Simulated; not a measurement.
# λ, α²F and ρ(T) of AlPtW in the AlB2 type

How good a conductor is AlPtW in the AlB2 type when only phonons scatter, and how much computing does the answer need?

Main program and level: unnamed code; DFT PBE, scalar-relativistic, plane waves, PAW; PAW set soft_1.

The structure was built from a prototype and need not be the compound's stable phase.

## 1. The starting structure

Symmetry: P-6m2, No. 187, hexagonal system. The conventional cell has a = 3.737 Å, b = 3.737 Å, c = 3.924 Å, α = 90.00°, β = 90.00°, γ = 120.00°. Nearest to W lie 6 Pt at 2.92 Å and 6 Al at 2.92 Å. Nearest to Al lie 3 Pt at 2.16 Å and 6 W at 2.92 Å. Nearest to Pt lie 3 Al at 2.16 Å and 6 W at 2.92 Å. Farther neighbours are not listed.

Coordinates:

```cif
data_structure
_symmetry_space_group_name_H-M 'P 1'
_symmetry_Int_Tables_number 1
_cell_length_a 3.7367
_cell_length_b 3.7367
_cell_length_c 3.9235
_cell_angle_alpha 90.000
_cell_angle_beta 90.000
_cell_angle_gamma 120.000
_cell_volume 47.44
loop_
_atom_site_label
_atom_site_type_symbol
_atom_site_fract_x
_atom_site_fract_y
_atom_site_fract_z
_atom_site_occupancy
W1 W 0.00000 0.00000 0.00000 1
Al2 Al 0.33333 0.66667 0.50000 1
Pt3 Pt 0.66667 0.33333 0.50000 1
```

## 2. Rough relaxation

The start is far from rest, so a relaxation with loose thresholds does the first part.

input.yaml

```yaml
crystal:
  lattice:
    - [3.73669, 0.0, 0.0]
    - [-1.86834, 3.23607, 0.0]
    - [0.0, 0.0, 3.92352]
  atoms:
    - { symbol: W, position: [0.0, 0.0, 0.0] }
    - { symbol: Al, position: [0.33333333, 0.66666667, 0.5] }
    - { symbol: Pt, position: [0.66666667, 0.33333333, 0.5] }
kpoints:
  mp_grid: { grid: [6, 6, 6] }
hamiltonian:
  xc: pbe
  pseudopotentials: { kind: paw, paw: { folder: soft_1 } }
scf:
  occupations: { method: gaussian, width: 0.1 }
output:
  forces: true
  stress: true
  eigenvalues: true
relax:
  adjacent_minimum: "off"
  f_tol: 0.05
  max_steps: 80
  cell: { stress_tol: 0.5 }
```

Started as:

```
$ dft run input.yaml --threads 4 --pin off --max-ram 12288MiB --backend cpu --events-out ev --progress --plain --runs-dir out
```

Numbers of over 12 decimals in the logs are rounded to 6 here.

The log of the run:

```text
The last accepted step is kept in <dir> (removed where the run ends without a failure and the disk answers)
Engine: dft, x86_64-unknown-linux-gnu
Pseudopotentials: kind: paw
Pseudopotential: W, paw, valence charge 14, recommended cutoff 420 eV (normal), soft_1/W.paw
Pseudopotential: Al, paw, valence charge 3, recommended cutoff 420 eV (normal), soft_1/Al.paw
Pseudopotential: Pt, paw, valence charge 18, recommended cutoff 420 eV (normal), soft_1/Pt.paw
Functional definition: PBE
  parameter kappa = 0.804
  parameter beta = 0.066725
  exchange = pbe_x(kappa = kappa, mu = beta*pi^2/3)
  correlation = pbe_c(beta = beta)
Crystal: 3 atoms, lattice volume = 47.444 Å³
Basis set: ecut = 420 eV, 925 PW (Γ), exchange–correlation on 50×50×54 points (8 copies of the dense FFT grid, shifted against one another)
Bands: 22, of which v1, the nominal top of the filled ones, is band 18 counted from 1 (17 counted from 0)
Symmetry: 12 space group operations
Space group: P-6m2 (ITA 187), of the structure as read, at distance tolerance 3.6e-5 Å
k-points: 28 of 216 (time reversal used)
Non-local potential: W, projectors of the file, l = 0: 3, l = 1: 2, l = 2: 2, l = 3: 1
Non-local potential: Al, projectors of the file, l = 0: 2, l = 1: 2, l = 2: 1
Non-local potential: Pt, projectors of the file, l = 0: 3, l = 1: 2, l = 2: 2, l = 3: 1
PAW form: soft (Blöchl's): semilocal exchange-correlation on the pseudo side does not see the compensation charge
PAW one-centre angular grid: W, 590 points (default); XC on 64 Gauss nodes
PAW one-centre angular grid: Al, 110 points (default); XC on 64 Gauss nodes
PAW one-centre angular grid: Pt, 590 points (default); XC on 64 Gauss nodes
Initial density: superposition of atomic densities (chi_scale 0.1, normalization cell, long waves kept (reshape's long-wave potential 0.00 eV rms))
Initial wavefunctions: pseudopotential atomic-orbital guess
Functional: x = pbe(κ = 0.804, μ = 0.219515), c = pbe(β = 0.066725)
SCF iter   1: F=—  HF=-23447.450090 eV  |F-HF|=—  |Δ(HF+E_count)|=         —  Δρ=8.65e-2  dr2=4.27e0  ethr=3.10e-3  ⟨swp⟩=5.1  Hψ=2545  notcnv=0
preconditioner: auto → Kerker (q_TF=auto, 2.593 Å⁻¹)  [metal: Δε(μ)=0.052 eV  Ē_g=6.873 eV  σ=0.100 eV  W_gap=0.28  n_scr=20 (ndim 8)  ℏωp=23.5 eV  f_vac=0.000  D(μ)=2.19/eV (n_scr^D=20)]
SCF iter   2: F=—  HF=-23446.391111 eV  |F-HF|=—  |Δ(HF+E_count)|=    1.06e0  Δρ=3.74e-2  dr2=7.73e-1  ethr=3.10e-3  ⟨swp⟩=2.1  Hψ=1216  notcnv=0  defer=4
SCF iter   3: F=—  HF=-23446.215347 eV  |F-HF|=—  |Δ(HF+E_count)|=   1.76e-1  Δρ=8.43e-3  dr2=2.24e-2  ethr=2.21e-3  ⟨swp⟩=2.0  Hψ=977  notcnv=0  defer=4
SCF iter   4: F=—  HF=-23446.214103 eV  |F-HF|=—  |Δ(HF+E_count)|=   1.24e-3  Δρ=3.30e-3  dr2=5.59e-3  ethr=6.39e-5  ⟨swp⟩=1.5  Hψ=923  notcnv=0  defer=4
SCF iter   5: F=—  HF=-23446.213660 eV  |F-HF|=—  |Δ(HF+E_count)|=   4.43e-4  Δρ=6.05e-4  dr2=2.15e-4  ethr=1.60e-5  ⟨swp⟩=2.3  Hψ=916  notcnv=0  defer=4
SCF iter   6: F=—  HF=-23446.213628 eV  |F-HF|=—  |Δ(HF+E_count)|=   3.15e-5  Δρ=1.19e-4  dr2=9.22e-6  ethr=6.14e-7  ⟨swp⟩=2.0  Hψ=870  notcnv=0  defer=4
SCF iter   7: F=—  HF=-23446.213645 eV  |F-HF|=—  |Δ(HF+E_count)|=   1.66e-5  Δρ=4.06e-5  dr2=9.91e-7  ethr=2.64e-8  ⟨swp⟩=2.1  Hψ=859  notcnv=0  defer=4
SCF iter   8: F=-23446.213644 eV  HF=-23446.213644 eV  |F-HF|=4.93e-9  |Δ(HF+E_count)|=   1.19e-7  Δρ=6.19e-6  dr2=1.73e-8  ethr=2.86e-10  ⟨swp⟩=3.8  Hψ=2464  notcnv=0
SCF 1 converged in 8 iterations: F = -23446.213644 eV  dr2 = 1.73e-8
  greatest PAW one-centre occupation: 1.000 electrons in one spin orbital (limit 2), on the Pt atom at site 2 (counted from 0), in its partial waves of l = 0
relax step   1: F+E_penalty+E_count = -23446.21364443 eV  Δ(F+E_penalty+E_count) = +0.000e0 eV  max|allowed force component| = 1.284e-16 eV/Å  Δτ_max = 0.0000 Å  P = +20.624 GPa  Ω = 47.444 Å³  (8 SCF iters, dr2 threshold 1.00e-7 eV, accepted)
Crystal: 3 atoms, lattice volume = 50.154 Å³
Basis set: ecut = 420 eV, 997 PW (Γ), exchange–correlation on 50×50×54 points (8 copies of the dense FFT grid, shifted against one another)
Initial density: handed on by an earlier stage of this run
Initial wavefunctions: those handed on with the density
iter 1 solved again at ethr=8.22e-5 eV; its pass at ethr=3.10e-3 eV (dr2=2.88e-2 eV) is discarded
SCF iter   1: F=—  HF=-23447.063239 eV  |F-HF|=—  |Δ(HF+E_count)|=         —  Δρ=7.79e-3  dr2=2.93e-2  ethr=8.22e-5  ⟨swp⟩=1.3  Hψ=3470  notcnv=0
preconditioner: auto → Kerker (q_TF=auto, 2.570 Å⁻¹)  [metal: Δε(μ)=0.046 eV  Ē_g=6.126 eV  σ=0.100 eV  W_gap=0.25  n_scr=20 (ndim 8)  ℏωp=22.9 eV  f_vac=0.000  D(μ)=2.63/eV (n_scr^D=20)]
SCF iter   2: F=—  HF=-23447.057873 eV  |F-HF|=—  |Δ(HF+E_count)|=   5.37e-3  Δρ=4.67e-3  dr2=1.14e-2  ethr=8.22e-5  ⟨swp⟩=1.0  Hψ=617  notcnv=0
SCF iter   3: F=—  HF=-23447.055629 eV  |F-HF|=—  |Δ(HF+E_count)|=   2.24e-3  Δρ=6.17e-4  dr2=2.88e-4  ethr=3.25e-5  ⟨swp⟩=2.0  Hψ=865  notcnv=0
SCF iter   4: F=—  HF=-23447.055503 eV  |F-HF|=—  |Δ(HF+E_count)|=   1.25e-4  Δρ=1.53e-4  dr2=2.55e-5  ethr=8.24e-7  ⟨swp⟩=2.3  Hψ=842  notcnv=0
SCF iter   5: F=—  HF=-23447.055495 eV  |F-HF|=—  |Δ(HF+E_count)|=   8.40e-6  Δρ=4.98e-5  dr2=9.64e-7  ethr=7.29e-8  ⟨swp⟩=2.0  Hψ=881  notcnv=0
SCF iter   6: F=-23447.055495 eV  HF=-23447.055495 eV  |F-HF|=3.06e-8  |Δ(HF+E_count)|=   1.55e-7  Δρ=9.26e-6  dr2=5.66e-8  ethr=8.57e-10  ⟨swp⟩=5.1  Hψ=2459  notcnv=0
SCF 2 converged in 6 iterations: F = -23447.055495 eV  dr2 = 5.66e-8
relax step   2: F+E_penalty+E_count = -23447.05549460 eV  Δ(F+E_penalty+E_count) = -8.419e-1 eV  max|allowed force component| = 6.168e-17 eV/Å  Δτ_max = 0.0000 Å  P = +2.398 GPa  Ω = 50.154 Å³  energy of the carried Pulay correction = -1.094e-3 eV  (6 SCF iters, dr2 threshold 3.00e-7 eV, accepted)
Crystal: 3 atoms, lattice volume = 49.359 Å³
Basis set: ecut = 420 eV, 947 PW (Γ), exchange–correlation on 50×50×54 points (8 copies of the dense FFT grid, shifted against one another)
iter 1 solved again at ethr=1.14e-4 eV; its pass at ethr=3.10e-3 eV (dr2=4.00e-2 eV) is discarded
SCF iter   1: F=—  HF=-23447.456848 eV  |F-HF|=—  |Δ(HF+E_count)|=         —  Δρ=7.59e-3  dr2=3.96e-2  ethr=1.14e-4  ⟨swp⟩=1.0  Hψ=3453  notcnv=0
preconditioner: auto → Kerker (q_TF=auto, 2.576 Å⁻¹)  [metal: Δε(μ)=0.119 eV  Ē_g=6.155 eV  σ=0.100 eV  W_gap=0.46  n_scr=20 (ndim 8)  ℏωp=23.0 eV  f_vac=0.000  D(μ)=2.80/eV (n_scr^D=26)]
SCF iter   2: F=—  HF=-23447.452316 eV  |F-HF|=—  |Δ(HF+E_count)|=   4.53e-3  Δρ=3.93e-3  dr2=1.12e-2  ethr=1.13e-4  ⟨swp⟩=1.0  Hψ=616  notcnv=0
[...]
relax step   3: F+E_penalty+E_count = -23447.45042113 eV  Δ(F+E_penalty+E_count) = -3.949e-1 eV  max|allowed force component| = 8.018e-17 eV/Å  Δτ_max = 0.0000 Å  P = +1.436 GPa  Ω = 49.359 Å³  energy of the carried Pulay correction = -7.933e-4 eV  (6 SCF iters, dr2 threshold 3.00e-7 eV, accepted)
[... from here on, the SCF cycles and remarks between the steps are left out ...]
relax step   4: F+E_penalty+E_count = -23447.82116669 eV  Δ(F+E_penalty+E_count) = -3.707e-1 eV  max|allowed force component| = 5.397e-17 eV/Å  Δτ_max = 0.0000 Å  P = +0.642 GPa  Ω = 48.490 Å³  energy of the carried Pulay correction = -4.577e-4 eV  (6 SCF iters, dr2 threshold 3.00e-7 eV, accepted)
relax step   5: F+E_penalty+E_count = -23448.15651356 eV  Δ(F+E_penalty+E_count) = -3.353e-1 eV  max|allowed force component| = 2.159e-17 eV/Å  Δτ_max = 0.0000 Å  P = +1.656 GPa  Ω = 47.344 Å³  energy of the carried Pulay correction = -1.767e-6 eV  (6 SCF iters, dr2 threshold 3.00e-7 eV, accepted)
relax step   6: F+E_penalty+E_count = -23448.49347416 eV  Δ(F+E_penalty+E_count) = -3.370e-1 eV  max|allowed force component| = 2.467e-17 eV/Å  Δτ_max = 0.0000 Å  P = +2.433 GPa  Ω = 46.261 Å³  energy of the carried Pulay correction = +4.390e-4 eV  (6 SCF iters, dr2 threshold 3.00e-7 eV, accepted)
relax step   7: F+E_penalty+E_count = -23448.70374123 eV  Δ(F+E_penalty+E_count) = -2.103e-1 eV  max|allowed force component| = 1.079e-17 eV/Å  Δτ_max = 0.0000 Å  P = +3.379 GPa  Ω = 45.270 Å³  energy of the carried Pulay correction = +8.500e-4 eV  (6 SCF iters, dr2 threshold 3.00e-7 eV, accepted)
relax step   8: F+E_penalty+E_count = -23448.72553055 eV  Δ(F+E_penalty+E_count) = -2.179e-2 eV  max|allowed force component| = 6.476e-17 eV/Å  Δτ_max = 0.0000 Å  P = -2.276 GPa  Ω = 46.190 Å³  energy of the carried Pulay correction = +4.539e-4 eV  (6 SCF iters, dr2 threshold 3.00e-7 eV, accepted)
relax step   9: F+E_penalty+E_count = -23448.72920358 eV  Δ(F+E_penalty+E_count) = -3.673e-3 eV  max|allowed force component| = 2.467e-17 eV/Å  Δτ_max = 0.0000 Å  P = +0.142 GPa  Ω = 45.720 Å³  energy of the carried Pulay correction = +6.535e-4 eV  (6 SCF iters, dr2 threshold 3.00e-7 eV, accepted)
relax step  10: F+E_penalty+E_count = -23448.75604838 eV  Δ(F+E_penalty+E_count) = -2.684e-2 eV  max|allowed force component| = 2.313e-17 eV/Å  Δτ_max = 0.0000 Å  P = +1.102 GPa  Ω = 45.720 Å³  stress off target by 1.55e0 GPa  SCF on the basis re-selected at this cell (its energy is not comparable with the rows above)  (6 SCF iters)
relax step  11: F+E_penalty+E_count = -23448.75733023 eV  Δ(F+E_penalty+E_count) = -1.282e-3 eV  max|allowed force component| = 2.467e-17 eV/Å  Δτ_max = 0.0000 Å  P = +0.125 GPa  Ω = 45.911 Å³  energy of the carried Pulay correction = -7.556e-5 eV  (6 SCF iters, dr2 threshold 3.00e-7 eV, accepted)
iter 1 solved again at ethr=1.61e-8 eV; its pass at ethr=3.10e-3 eV (dr2=5.65e-6 eV) is discarded
SCF iter   1: F=—  HF=-23448.757405 eV  |F-HF|=—  |Δ(HF+E_count)|=         —  Δρ=1.05e-5  dr2=8.69e-9  ethr=1.61e-8  ⟨swp⟩=3.0  Hψ=4037  notcnv=0
preconditioner: auto → none  [metal: Δε(μ)=0.024 eV  Ē_g=6.678 eV  σ=0.100 eV  W_gap=0.14  n_scr=8 (ndim 8)  ℏωp=23.9 eV  f_vac=0.000  D(μ)=2.91/eV (n_scr^D=32)]
SCF iter   2: F=—  HF=-23448.757404 eV  |F-HF|=—  |Δ(HF+E_count)|=   4.33e-7  Δρ=5.13e-6  dr2=2.31e-9  ethr=2.48e-11  ⟨swp⟩=2.0  Hψ=1116  notcnv=0
iter 3 did not close the SCF: its close was put off for the readings that it lacked (scf_convergence_deferred on its scf_iter line)
SCF iter   3: F=-23448.757404 eV  HF=-23448.757404 eV  |F-HF|=4.95e-10  |Δ(HF+E_count)|=   2.14e-9  Δρ=1.96e-6  dr2=2.38e-10  ethr=6.60e-12  ⟨swp⟩=2.4  Hψ=829  notcnv=0
iter 4 did not close the SCF: its close was put off for the readings that it lacked (scf_convergence_deferred on its scf_iter line)
SCF iter   4: F=-23448.757404 eV  HF=-23448.757404 eV  |F-HF|=7.28e-12  |Δ(HF+E_count)|=  5.31e-10  Δρ=1.74e-7  dr2=8.40e-12  ethr=1.00e-12  ⟨swp⟩=2.1  Hψ=922  notcnv=0
iter 5 did not close the SCF: its close was put off for the readings that it lacked (scf_convergence_deferred on its scf_iter line)
SCF iter   5: F=-23448.757404 eV  HF=-23448.757404 eV  |F-HF|=0.00e0  |Δ(HF+E_count)|=  7.28e-12  Δρ=5.69e-8  dr2=9.68e-13  ethr=1.00e-12  ⟨swp⟩=1.0  Hψ=616  notcnv=0
iter 6 did not close the SCF: its close was put off for the readings that it lacked (scf_convergence_deferred on its scf_iter line)
SCF iter   6: F=-23448.757404 eV  HF=-23448.757404 eV  |F-HF|=0.00e0  |Δ(HF+E_count)|=  7.28e-12  Δρ=1.24e-8  dr2=5.98e-14  ethr=1.00e-12  ⟨swp⟩=1.0  Hψ=616  notcnv=0
SCF iter   7: F=-23448.757404 eV  HF=-23448.757404 eV  |F-HF|=0.00e0  |Δ(HF+E_count)|=  3.64e-12  Δρ=2.24e-9  dr2=7.83e-16  ethr=1.00e-12  ⟨swp⟩=1.0  Hψ=1344  notcnv=0
SCF 12 converged in 7 iterations: F = -23448.757404 eV  dr2 = 7.83e-16
relax step  12: F+E_penalty+E_count = -23448.75740448 eV  Δ(F+E_penalty+E_count) = -7.424e-5 eV  max|allowed force component| = 2.776e-17 eV/Å  Δτ_max = 0.0000 Å  P = +0.125 GPa  Ω = 45.911 Å³  stress off target by 1.72e-1 GPa  SCF on the basis re-selected at this cell (its energy is not comparable with the rows above)  (7 SCF iters)
basis re-selected at this cell: Δ(F+E_penalty+E_count) = -7.424e-5 eV, ΔP = +0.001 GPa vs the last step (what re-selecting the basis moved, of the pressure what is left beyond the Pulay correction that the steps carried, after the strain that the cell walked since its last selection, with what the two solves' SCF thresholds leave and, on support functions, any second-order correction that the steps lacked; it is no m [...]
SCF converged after 7 iterations
Free energy (F): -23448.757404 eV
Harris-Foulkes:  -23448.757404 eV  (|F-HF|=0.00e0)
Internal energy: -23448.742862 eV  (E = F + TS)
E sigma→0 (E₀):  -23448.750133 eV
Entropy (-TS):   -0.014542 eV (-4.847 meV/atom)
Fermi energy:    18.698754 eV
--- Per-component energies (eV) ---
  E_band       = -330.634247
  E_kinetic    = 1041.031866
  E_local      = -2851.306815  (includes V_loc(G=0)·N_el)
  E_nonlocal   = 187.777254
  E_hartree    = 1153.985532
  E_xc         = -538.425411
  E_vxc        = -532.923951  (∫ρ·V_xc dr)
  E_paw        = -18530.906676  (= ΣΔE_a)
  E_vpaw       = -483.184933  (= ΣTr[D̂ρ^β])
  E_aug_tail   = 0.001268  (compensation charges beyond the density's cutoff)
  E_ewald      = -3910.899880
  E_smearing   = -0.014542  (= −TS)
  E_closure    = 0.000000  (closes the sum)
  Σ components = -23448.757404   (vs F -23448.757404, Δ=0.00e0)
--- Forces (eV/Å), atoms counted from 1 ---
  atom   1  W     -0.00000000    -0.00000000    -0.00000000
  atom   2  Al     0.00000000    -0.00000000     0.00000000
  atom   3  Pt    -0.00000000     0.00000000     0.00000000
  max |Σ_I F_I| component: 2.78e-17 eV/Å
--- Stress (GPa, compression-positive) ---
        0.172384      -0.000000       0.000000
       -0.000000       0.172384       0.000000
        0.000000       0.000000       0.031694
  P = ⅓ Tr σ = 0.1255 GPa (1.255 kbar)
--- Band table (eV; the first three rows and the last of 28) ---
  k-point 0: bands = [... 14 lower, 15.8023, 15.8316, 15.8316, 20.4070, 20.6293, 20.6293, 22.2538, 22.2538]
  k-point 1: bands = [... 14 lower, 16.3813, 16.9577, 16.9577, 19.4795, 19.4795, 20.6264, 23.5578, 23.8143]
  k-point 2: bands = [... 14 lower, 17.7257, 17.7257, 18.2846, 18.9865, 18.9865, 21.4577, 22.4128, 24.0896]
  k-point 27: bands = [... 14 lower, 16.0989, 17.1003, 18.0836, 18.1026, 19.9940, 20.2007, 21.8011, 22.7233]
--- Relaxed structure (10 steps of the walk, 10 accepted, 2 SCFs on fresh bases) ---
  F+E_penalty+E_count = -23448.75740448 eV   max|allowed force component| = 2.776e-17 eV/Å   (the final SCF, on the basis selected at the relaxed cell)
  cell:  # Å, volume = 45.9110 Å³
    - [4.374787, -3.379707824369555e-6, 0.0]
    - [-2.187391, 3.788679, 0.0]
    - [0.0, 0.0, 2.769954]
  atoms:
    - { symbol: W, position: [0, 0, 0.0] }
    - { symbol: Al, position: [0.333333, 0.666667, 0.5] }
    - { symbol: Pt, position: [0.666667, 0.333333, 0.5] }
```

Wall time 6.7 s (4 threads of AMD EPYC 9R14 (Zen 4), shared host); peak memory 0.53 GiB; 22 s of CPU time.

Step by step:

```csv
step,energy less that of the first step (eV),largest force component (eV/Å),pressure (GPa),volume (Å³)
1,0.0000,0.0000,20.62,47.44
2,-0.8419,0.0000,2.40,50.15
3,-1.2368,0.0000,1.44,49.36
4,-1.6075,0.0000,0.64,48.49
5,-1.9429,0.0000,1.66,47.34
6,-2.2798,0.0000,2.43,46.26
7,-2.4901,0.0000,3.38,45.27
8,-2.5119,0.0000,-2.28,46.19
9,-2.5156,0.0000,0.14,45.72
10*,-2.5424,0.0000,1.10,45.72
11,-2.5437,0.0000,0.12,45.91
12*,-2.5438,0.0000,0.13,45.91
```

Relaxation steps marked * repeat the geometry before them on a plane-wave basis chosen anew for their cell, so energy and pressure can jump there.

Forces are held to the 12 operations that the run works with; a distortion that breaks them can't arise in this run.

```csv
cell as run,before,after,change
a (Å),3.737,4.375,+17.1 %
b (Å),3.737,4.375,+17.1 %
c (Å),3.924,2.770,-29.4 %
volume (Å³/atom),15.81,15.30,-3.2 %
```

Final coordinates:

```xyz
3
Lattice="4.3748 0.0000 0.0000 -2.1874 3.7887 0.0000 0.0000 0.0000 2.7700" Properties=species:S:1:pos:R:3 pbc="T T T"
W     0.0000    0.0000    0.0000
Al    0.0000    2.5258    1.3850
Pt    2.1874    1.2629    1.3850
```

Numbers from this step:

```
pressure          : 0.1255 GPa
volume per atom   : 15.30 Å³/atom
metallic on mesh  : yes
gap on the k-mesh : 0 eV
```

The largest force is now zero by symmetry and the largest stress component 0.17 GPa.

## 3. Relaxing cell and atoms

Lattice constant and positions set the bands and the force constants, so the cell is relaxed first.

input.yaml, the sections that differ from step 2:

```yaml
crystal:
  lattice:
    - [4.3747874029, -3.3797e-06, 0.0]
    - [-2.1873907745, 3.7886787169, 0.0]
    - [0.0, 0.0, 2.7699537615]
  atoms:
    - { symbol: W, position: [0.0, 0.0, 0.0] }
    - { symbol: Al, position: [0.3333333333, 0.6666666667, 0.5] }
    - { symbol: Pt, position: [0.6666666667, 0.3333333333, 0.5] }
kpoints:
  mp_grid: { grid: [9, 9, 10] }
relax:
  adjacent_minimum: "off"
  f_tol: 0.005
  max_steps: 80
  cell: { stress_tol: 0.05 }
# hamiltonian, scf, output: as in step 2
```

The log of the run:

```text
[the first part of the log is left out]
  E_vxc        = -532.901522  (∫ρ·V_xc dr)
  E_paw        = -18530.890255  (= ΣΔE_a)
  E_vpaw       = -483.147308  (= ΣTr[D̂ρ^β])
  E_aug_tail   = 0.001268  (compensation charges beyond the density's cutoff)
  E_ewald      = -3909.709890
  E_smearing   = -0.012313  (= −TS)
  E_closure    = 0.000000  (closes the sum)
  Σ components = -23448.755403   (vs F -23448.755403, Δ=0.00e0)
[...]
--- Stress (GPa, compression-positive) ---
       -0.020001       0.000000      -0.000000
        0.000000      -0.020001      -0.000000
       -0.000000      -0.000000      -0.027128
  P = ⅓ Tr σ = -0.0224 GPa (-0.224 kbar)
--- Band table (eV; the first three rows and the last of 72) ---
[...]
--- Relaxed structure (3 steps of the walk, 3 accepted, 1 SCFs on fresh bases) ---
[...]
cell:  # Å, volume = 45.9338 Å³
    - [4.378221, -3.382378237965239e-6, 0]
    - [-2.189108, 3.791653, 0]
    - [0, 0, 2.766984]
  atoms:
    - { symbol: W, position: [0, 0, 0] }
    - { symbol: Al, position: [0.333333, 0.666667, 0.500000] }
    - { symbol: Pt, position: [0.666667, 0.333333, 0.500000] }
```

Wall time 4.5 s (4 threads); peak memory 0.59 GiB; 16 s of CPU time.

Step by step:

| step | energy less that of the first step (eV) | largest force component (eV/Å) | pressure (GPa) | volume (Å³) |
| --- | --- | --- | --- | --- |
| 1 | 0.0000 | 0.0000 | 0.10 | 45.91 |
| 2 | -0.0001 | 0.0000 | 0.00 | 45.93 |
| 3 | -0.0001 | 0.0000 | -0.02 | 45.93 |
| 4 | -0.0001 | 0.0000 | -0.02 | 45.93 |

The log counts 1 steps on a newly chosen plane-wave basis, not all of them marked here; energy and pressure can jump at such steps.

```
conventional cell, symmetrised  before  after  change
                         a (Å)   4.375  4.378  +0.1 %
                         b (Å)   4.375  4.378  +0.1 %
                         c (Å)   2.770  2.767  -0.1 %
              volume (Å³/atom)   15.30  15.31  +0.0 %
```

Final coordinates:

```xyz
3
Lattice="4.3782 0.0000 0.0000 -2.1891 3.7917 0.0000 0.0000 0.0000 2.7670" Properties=species:S:1:pos:R:3 pbc="T T T"
W     0.0000    0.0000    0.0000
Al    0.0000    2.5278    1.3835
Pt    2.1891    1.2639    1.3835
```

Numbers from this step:

| Property | Result |
| --- | --- |
| pressure | -0.02238 GPa |
| volume per atom | 15.31 Å³/atom |

The largest force is now zero by symmetry and the largest stress component 0.027 GPa.

(Part 1 of 4 ends here.)

[Logs are printed without paths, hosts, clocks, repeated set-up lines and the standing remarks that a program may print on its own settings, such as how far it seeks lower states.]

[Hosts, paths, dates, database ids (printed as entryN), source tags and the programs' standing remarks are cut or masked in the printed files.]
